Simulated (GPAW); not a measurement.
**STM contrast on B/Ir(110)**

Wanted: filled- and empty-state images of B/Ir(110), with its work function.

Calculated with GPAW 26.7.0; GPAW, PAW setups; slab in vacuum, relaxation, in the first sound run; inputs show where later runs differ.

**1. The starting structure**

The cell holds 6 atoms: 5 Ir and 1 B. Cell: a = 3.840 Å, b = 2.715 Å, c = 24.604 Å, α = 90.0°, β = 90.0°, γ = 90.0°. Vacuum lies along c.

Coordinates:

```
Ir B
1.0
     3.84000    0.00000    0.00000
     0.00000    2.71529    0.00000
     0.00000    0.00000   24.60365
Ir B
5 1
Direct
  0.00000 0.00000 0.36580
  0.50000 0.50000 0.42098
  0.00000 0.00000 0.47616
  0.50000 0.50000 0.53134
  0.00000 0.00000 0.58652
  0.50000 0.00000 0.63420
```

**2. Relaxation**

Forces are removed first; all later runs use this geometry. The lowest 3 atoms are held at bulk positions and keep their forces.

run.py reads:

```python
import json
import numpy as np
from ase import Atoms
from ase.constraints import FixAtoms
from ase.optimize import BFGS
from gpaw import GPAW, PW

slab = Atoms(
    ['Ir', 'Ir', 'Ir', 'Ir', 'Ir', 'B'],
    positions=[
        [0.00000, 0.00000, 9.00000],
        [1.92000, 1.35765, 10.35765],
        [0.00000, 0.00000, 11.71529],
        [1.92000, 1.35765, 13.07294],
        [0.00000, 0.00000, 14.43058],
        [1.92000, 0.00000, 15.60365]],
    cell=[[3.84, 0.0, 0.0], [0.0, 2.71529, 0.0], [0.0, 0.0, 24.60365]],
    pbc=[True, True, False])

slab.calc = GPAW(mode=PW(500), xc='PBE', kpts={'size': (8, 12, 1), 'gamma': True},
                 occupations={'name': 'fermi-dirac', 'width': 0.1}, nbands='200%',
                 convergence={'density': 1e-05}, maxiter=200,
                 poissonsolver={'dipolelayer': 'xy'},
                 symmetry={'tolerance': 1e-3, 'extra_ids': [1, 1, 1, 0, 0, 0]}, txt='slab.txt')
result = {}
slab.set_constraint(FixAtoms([0, 1, 2]))
path = []
opt = BFGS(slab, maxstep=0.2)
opt.attach(lambda: path.append((slab.get_potential_energy(), slab.positions.tolist(), slab.get_forces().tolist())))
result['relaxed'] = bool(opt.run(fmax=0.03, steps=40))
result['path'] = path
energy = slab.get_potential_energy()
fermi = slab.calc.get_fermi_level()
v = slab.calc.get_electrostatic_potential().mean((0, 1)) - fermi
n = slab.calc.get_pseudo_density().mean((0, 1))
L = slab.cell[2, 2]
z = np.arange(len(v)) * L / len(v)
low, high = slab.positions[:, 2].min(), slab.positions[:, 2].max()
below, above = np.interp([low - 6.8, high + 6.8], z, v)
slopes = [np.interp(x, z, np.gradient(v, z)) for x in (low - 6.8, high + 6.8)]
eps = np.array([[slab.calc.get_eigenvalues(k, s) for k in range(len(slab.calc.get_ibz_k_points()))]
                for s in range(slab.calc.get_number_of_spins())]) - fermi
top, bottom = eps[eps < 0].max(), eps[eps > 0].min()
dipole = slab.get_dipole_moment()[2]
print(f'energy {energy:.4f} eV, Fermi level {fermi:.4f} eV, dipole {dipole:.5f} e A')
print(f'potential 6.8 A off the faces, from the Fermi level: lower {below:.4f} eV, upper {above:.4f} eV')
print(f'slope of the potential there: lower {slopes[0]:.5f}, upper {slopes[1]:.5f} eV/A')
print(f'nearest levels on the mesh: {top:.4f} and {bottom:.4f} eV')
print('magnetic moment', round(slab.get_magnetic_moment(), 3))
result.update(energy=energy, fermi=fermi, dipole=dipole, below=below, above=above, slopes=slopes, edges=[top, bottom],
              z=z.tolist(), v=v.tolist(), n=n.tolist(), positions=slab.positions.tolist(),
              forces=slab.get_forces(apply_constraint=False).tolist(), moments=slab.get_magnetic_moments().tolist())
json.dump(result, open('result.json', 'w'))
```

Started as:

```bash
$ OMP_NUM_THREADS=1 OPENBLAS_NUM_THREADS=1 python run.py
```

What it wrote:

```text
Step          Energy          fmax
BFGS:    0      -49.119145        2.959289
BFGS:    1      -49.320739        2.822169
BFGS:    2      -49.930316        1.219251
BFGS:    3      -50.004882        1.066677
BFGS:    4      -50.028805        1.024656
BFGS:    5      -50.094768        0.909342
BFGS:    6      -50.108806        0.424378
BFGS:    7      -50.114841        0.407216
BFGS:    8      -50.157057        0.303811
BFGS:    9      -50.161204        0.078701
BFGS:   10      -50.161723        0.003026
energy -50.0484 eV, Fermi level 0.5647 eV, dipole -0.04623 e A
potential 6.8 A off the faces, from the Fermi level: lower 5.0017 eV, upper 5.8039 eV
slope of the potential there: lower -0.00001, upper 0.00002 eV/A
nearest levels on the mesh: -0.0046 and 0.0050 eV
magnetic moment 0.0
```

Run time: 79 min. Hardware: 1 thread of Arm Neoverse V2, shared host; peak memory 0.56 GiB.

The steps of the relaxation:

```
step  energy less that of the first step (eV)  largest force (eV/Å)
   1                                   0.0000                2.9593
   2                                  -0.2012                2.8222
   3                                  -0.8061                1.2193
   4                                  -0.8780                1.0667
   5                                  -0.9028                1.0247
   6                                  -0.9772                0.9093
   7                                  -0.9899                0.4244
   8                                  -0.9963                0.4072
   9                                  -1.0406                0.3038
  10                                  -1.0437                0.0787
  11                                  -1.0439                0.0030
```

The atoms that moved most (Å):

```
atom     dx     dy      dz  length
  B6  0.000  0.000  -0.557   0.557
 Ir4  0.000  0.000   0.086   0.086
 Ir5  0.000  0.000   0.021   0.021
```

The relaxed structure:

```
Ir B
1.0
     3.84000    0.00000    0.00000
     0.00000    2.71529    0.00000
     0.00000    0.00000   24.60365
Ir B
5 1
Direct
  0.00000 0.00000 0.36580
  0.50000 0.50000 0.42098
  0.00000 0.00000 0.47616
  0.50000 0.50000 0.53484
  0.00000 0.00000 0.58737
  0.50000 0.00000 0.61155
```

Numbers from this step:

- dipole along the normal: -0.04623 e·Å
- levels nearest the Fermi level on the mesh: -0.004550, 0.005029 eV from the Fermi level
- upper work function: 5.804 eV
- lower work function: 5.002 eV

The electrostatic potential energy of an electron (without an applied field's), less the Fermi level, planar mean oscillates, so the rows of the table below give means over windows of 1.35 Å about each position, cut where the curve ends. Its maxima inside the range that stand out by 2 % of the span (Å: eV): 9.7: -10.2, 11.1: -10.8, 12.4: -9.23, 13.8: -12.4. Its minima: 9.0: -17.7, 10.4: -18.9, 11.7: -18.8, 13.2: -19.1, 14.5: -21.2.

Table of electrostatic potential energy of an electron (without an applied field's), less the Fermi level, planar mean by z; means over each step:

```
z (Å)  electrostatic potential energy of an electron (without an applied field's), less the Fermi level, planar mean (eV)
 0.68                                                                                                                5.06
 2.03                                                                                                                5.00
 3.38                                                                                                                5.00
 4.73                                                                                                                5.00
 6.08                                                                                                                4.97
 7.43                                                                                                                3.81
 8.78                                                                                                               -10.9
10.13                                                                                                               -14.6
11.48                                                                                                               -14.6
12.83                                                                                                               -14.1
14.18                                                                                                               -16.9
15.53                                                                                                               -3.81
16.88                                                                                                                5.53
18.23                                                                                                                5.80
19.58                                                                                                                5.80
20.93                                                                                                                5.80
22.28                                                                                                                5.80
23.63                                                                                                                5.80
```

The pseudo valence density, planar mean oscillates, so the rows of the table below give means over windows of 1.35 Å about each position, cut where the curve ends. Its maxima inside the range that stand out by 2 % of the span (Å: e/Å³): 9.0: 1.45, 10.4: 1.50, 11.7: 1.50, 13.1: 1.46, 14.4: 1.57. Its minima: 9.6: 0.703, 11.0: 0.700, 12.5: 0.620, 13.8: 0.768.

Table of pseudo valence density, planar mean by z; means over each step:

```
z (Å)  pseudo valence density, planar mean (e/Å³)
 4.73                                      3.9e-5
 6.08                                     0.00130
 7.43                                      0.0506
 8.78                                       0.887
10.13                                        1.06
11.48                                        1.05
12.83                                        1.02
14.18                                        1.13
15.53                                       0.333
16.88                                      0.0131
18.23                                      2.6e-4
19.58                                      5.1e-6
```

The relaxation lowered the energy of the cell by 1.04 eV (energies extrapolated to zero smearing; the optimiser's log prints free energies). The largest force left on a free atom is 0.0030 eV/Å.

**3. Plane waves, PBE**

With the geometry fixed, the planar mean of the potential gives the vacuum level on each side.

This step: GPAW, PAW setups; slab in vacuum (GPAW 26.7.0).

run.py: that of step 2 with these lines changed.

```diff
@@ -3,4 +3,3 @@
 from ase import Atoms
-from ase.constraints import FixAtoms
-from ase.optimize import BFGS
+from ase.dft.stm import STM
 from gpaw import GPAW, PW
@@ -13,5 +12,5 @@
         [0.00000, 0.00000, 11.71529],
-        [1.92000, 1.35765, 13.07294],
-        [0.00000, 0.00000, 14.43058],
-        [1.92000, 0.00000, 15.60365]],
+        [1.92000, 1.35765, 13.15895],
+        [0.00000, 0.00000, 14.45145],
+        [1.92000, 0.00000, 15.04648]],
     cell=[[3.84, 0.0, 0.0], [0.0, 2.71529, 0.0], [0.0, 0.0, 24.60365]],
@@ -23,10 +22,4 @@
                  poissonsolver={'dipolelayer': 'xy'},
-                 symmetry={'tolerance': 1e-3, 'extra_ids': [1, 1, 1, 0, 0, 0]}, txt='slab.txt')
+                 symmetry={'tolerance': 1e-3}, txt='slab.txt')
 result = {}
-slab.set_constraint(FixAtoms([0, 1, 2]))
-path = []
-opt = BFGS(slab, maxstep=0.2)
-opt.attach(lambda: path.append((slab.get_potential_energy(), slab.positions.tolist(), slab.get_forces().tolist())))
-result['relaxed'] = bool(opt.run(fmax=0.03, steps=40))
-result['path'] = path
 energy = slab.get_potential_energy()
@@ -52,2 +45,16 @@
               forces=slab.get_forces(apply_constraint=False).tolist(), moments=slab.get_magnetic_moments().tolist())
+
+# Images need the states of the whole zone, up to time reversal
+slab.calc = slab.calc.fixed_density(symmetry={'point_group': False}, txt='states.txt', nbands='320%',
+                                    convergence={'bands': 'CBM+2.3'})
+stm = STM(slab)
+result['stm'] = []
+for bias in [-1.5, 2.0]:
+    height = high + 3.5
+    current = stm.get_averaged_current(bias, height)
+    x, y, h = stm.scan(bias, current)
+    i, f = divmod(height / L * stm.ldos.shape[2], 1)
+    I = abs((1 - f) * stm.ldos[:, :, int(i)] + f * stm.ldos[:, :, int(i) + 1])
+    print(f'bias {bias} V: mean current at 3.5 A {current:.4e}, corrugation {np.ptp(h):.4f} A')
+    result['stm'].append(dict(bias=bias, current=current, h=(h - high).tolist(), I=I.tolist()))
 json.dump(result, open('result.json', 'w'))
```

What it wrote:

```text
energy -50.0484 eV, Fermi level 0.5648 eV, dipole -0.04616 e A
potential 6.8 A off the faces, from the Fermi level: lower 5.0016 eV, upper 5.8038 eV
slope of the potential there: lower -0.00002, upper 0.00003 eV/A
nearest levels on the mesh: -0.0045 and 0.0050 eV
magnetic moment 0.0
bias -1.5 V: mean current at 3.5 A 1.5726e-05, corrugation 0.1365 A
bias 2.0 V: mean current at 3.5 A 2.5187e-05, corrugation 0.2713 A
```

It took 16 min on 1 thread; peak memory 1.3 GiB.

Numbers from this step:

```yaml
dipole_along_the_normal: -0.04616 e·Å
levels_nearest_the_fermi_level_on_the_mesh: -0.004545, 0.005025 eV from the Fermi level
corrugation_minus_1p5: 0.1365 Å
corrugation_2: 0.2713 Å
```

The electrostatic potential energy of an electron (without an applied field's), less the Fermi level, planar mean oscillates, so the rows of the table below give means over windows of 1.35 Å about each position, cut where the curve ends. Its maxima inside the range that stand out by 2 % of the span (Å: eV): 9.7: -10.2, 11.1: -10.8, 12.4: -9.23, 13.8: -12.4. Its minima: 9.0: -17.7, 10.4: -18.9, 11.7: -18.8, 13.2: -19.1, 14.5: -21.2.

Electrostatic potential energy of an electron (without an applied field's), less the Fermi level, planar mean against z; means over each step:

(Unchanged from step 2.)

The pseudo valence density, planar mean oscillates, so the rows of the table below give means over windows of 1.35 Å about each position, cut where the curve ends. Its maxima inside the range that stand out by 2 % of the span (Å: e/Å³): 9.0: 1.45, 10.4: 1.50, 11.7: 1.50, 13.1: 1.46, 14.4: 1.57. Its minima: 9.6: 0.703, 11.0: 0.700, 12.5: 0.620, 13.8: 0.768.

The pseudo valence density, planar mean by z; means over each step:

z (Å), pseudo valence density, planar mean (e/Å³) and a bar:
```
     4.73       0.00 
     6.08       0.00 
     7.43       0.05 #
     8.78       0.89 ########################
    10.13       1.06 ############################
    11.48       1.05 ############################
    12.83       1.02 ###########################
    14.18       1.13 ##############################
    15.53       0.33 #########
    16.88       0.01 
    18.23       0.00 
    19.58       0.00
```

Tip height over the top atom over a1 and a2. Sample bias -1.5 V, constant current at the mean current 3.5 Å over the top atom.

Ten even steps from '0' (3.42 Å) to '9' (3.55 Å):
```
99999888888888889999
99988877777777788899
88877766655566677788
66666554444444556666
55554433222223344555
44433221100011223344
43322110000000112233
43322110000000112233
44433221100011223344
55554433222223344555
66666554444444556666
88877766655566677788
99988877777777788899
99999888888888889999
99999988888888899999
```
Columns: a1 from 0 to 0.95; rows upwards: a2 from 0 to 0.933.

Local density of states summed over the bias window over a1 and a2. Sample bias -1.5 V, constant height 3.5 Å over the top atom.

Ten even steps from '_' (1.28 × 1e-5 arbitrary) to '@' (1.85 × 1e-5 arbitrary):
```
@@@@@@@@%%%%%%##############%%%%%%@@@@@@
%%%%%%%%######**************######%%%%%%
########****++++++======++++++****######
****++++++====--------------====++++++**
========----::::::......::::::----======
------::::::....__________....::::::----
----::::......______________......::::--
----::::......______________......::::--
------::::::....__________....::::::----
========----::::::......::::::----======
****++++++====--------------====++++++**
########****++++++======++++++****######
%%%%%%%%######**************######%%%%%%
@@@@@@@@%%%%%%##############%%%%%%@@@@@@
@@@@@@@@@@%%%%%%##########%%%%%%@@@@@@@@
```
Columns: a1 from 0 to 0.95; rows upwards: a2 from 0 to 0.933.

Tip height over the top atom over a1 and a2. Sample bias 2 V, constant current at the mean current 3.5 Å over the top atom.

Ten even steps from '0' (3.34 Å) to '9' (3.61 Å):
```
33456788999998876543
23345678999998765433
22345678899988765432
11234567888887654321
01123466778776643211
00112456777776542110
00012356677766532100
00012356677766532100
00112456777776542110
01123466778776643211
11234567888887654321
22345678899988765432
23345678999998765433
33456788999998876543
33456788999998876543
```
Columns: a1 from 0 to 0.95; rows upwards: a2 from 0 to 0.933.

Local density of states summed over the bias window over a1 and a2. Sample bias 2 V, constant height 3.5 Å over the top atom.

Ten even steps from '0' (1.76 × 1e-5 arbitrary) to '9' (3.45 × 1e-5 arbitrary):
```
22334568999998654332
22234567899987654322
11223456788876543221
11123456677766543211
00112345666665432110
00012344566654432100
00011234555554321100
00011234555554321100
00012344566654432100
00112345666665432110
11123456677766543211
11223456788876543221
22234567899987654322
22334568999998654332
22334578999998754332
```
Columns: a1 from 0 to 0.95; rows upwards: a2 from 0 to 0.933.

Force by atom:

```
atom  x (eV/Å)  y (eV/Å)  z (eV/Å)  size
 Ir1      0.00      0.00      1.46  1.46
 Ir2      0.00      0.00     -0.90  0.90
 Ir3      0.00      0.00     -0.57  0.57
 Ir4      0.00      0.00      0.00  0.00
 Ir5      0.00      0.00      0.00  0.00
  B6      0.00      0.00      0.00  0.00
```

The potential is flat to 2.9e-5 eV/Å where it is read, so the vacuum is wide enough.

**4. A changed run**

One more run, with changed settings.

run.py: that of step 3 with these lines changed.

```diff
@@ -3,4 +3,4 @@
 from ase import Atoms
-from ase.dft.stm import STM
 from gpaw import GPAW, PW
+from gpaw.external import ConstantElectricField
 
@@ -20,4 +20,5 @@
                  occupations={'name': 'fermi-dirac', 'width': 0.1}, nbands='200%',
-                 convergence={'density': 1e-05}, maxiter=200,
+                 convergence={'density': 1e-05}, maxiter=50,
                  poissonsolver={'dipolelayer': 'xy'},
+                 external=ConstantElectricField(1.5, [0, 0, 1]),
                  symmetry={'tolerance': 1e-3}, txt='slab.txt')
@@ -45,16 +46,2 @@
               forces=slab.get_forces(apply_constraint=False).tolist(), moments=slab.get_magnetic_moments().tolist())
-
-# Images need the states of the whole zone, up to time reversal
-slab.calc = slab.calc.fixed_density(symmetry={'point_group': False}, txt='states.txt', nbands='320%',
-                                    convergence={'bands': 'CBM+2.3'})
-stm = STM(slab)
-result['stm'] = []
-for bias in [-1.5, 2.0]:
-    height = high + 3.5
-    current = stm.get_averaged_current(bias, height)
-    x, y, h = stm.scan(bias, current)
-    i, f = divmod(height / L * stm.ldos.shape[2], 1)
-    I = abs((1 - f) * stm.ldos[:, :, int(i)] + f * stm.ldos[:, :, int(i) + 1])
-    print(f'bias {bias} V: mean current at 3.5 A {current:.4e}, corrugation {np.ptp(h):.4f} A')
-    result['stm'].append(dict(bias=bias, current=current, h=(h - high).tolist(), I=I.tolist()))
 json.dump(result, open('result.json', 'w'))
```

What it wrote:

```text
energy -50.6141 eV, Fermi level -0.8371 eV, dipole 0.96240 e A
potential 6.8 A off the faces, from the Fermi level: lower 16.3967 eV, upper 0.1905 eV
slope of the potential there: lower -0.56101, upper 0.01201 eV/A
nearest levels on the mesh: -0.0134 and 0.0040 eV
magnetic moment 0.0
```

Wall time 14 min (1 thread); peak memory 0.75 GiB.

The run finished. A setting was moved off its sound value on purpose, so it serves as a test and not as the result.

The fault put into the input: a field far too strong (field = 1.5).

The two runs compared:

```
                     quantity  this run  sound run  difference
dipole along the normal (e·Å)   0.96240  -0.046165        1.01
```

The dipole along the normal changes sign: 0.962 e·Å against -0.0462 e·Å.

**5. What came out**

| Quantity | Value |
| --- | --- |
| work function, upper and lower face | 5.804 and 5.002 eV |
| dipole along the normal | -0.0462 e Å |
| corrugation at -1.5 V | 0.137 Å |
| corrugation at 2 V | 0.271 Å |

**Reading.** The corrugation at constant current is largest at 2 V, where the tip height varies by 0.27 Å over the cell. Negative sample bias images filled states, positive bias empty ones. The two faces differ by 0.80 eV, the step that the slab's dipole makes (e p/(ε0 A) gives 0.80 eV), so the dipole layer is needed. The images are of Tersoff-Hamann type: an s-wave tip, no tip-sample forces, heights closer than in a microscope. The cell of 10.4 Å² holds one B, started on one chosen site; other sites and coverages weren't tried. The in-plane lattice was kept as typed, which isn't the functional's own and leaves some strain; spin-orbit coupling and temperature are left out.

[Logs are printed without paths, hosts, clocks, repeated set-up lines and the standing remarks that a program may print on its own settings, such as how far it seeks lower states.]

[Hosts, paths, dates, database ids (printed as entryN), source tags and the programs' standing remarks are cut or masked in the printed files.]
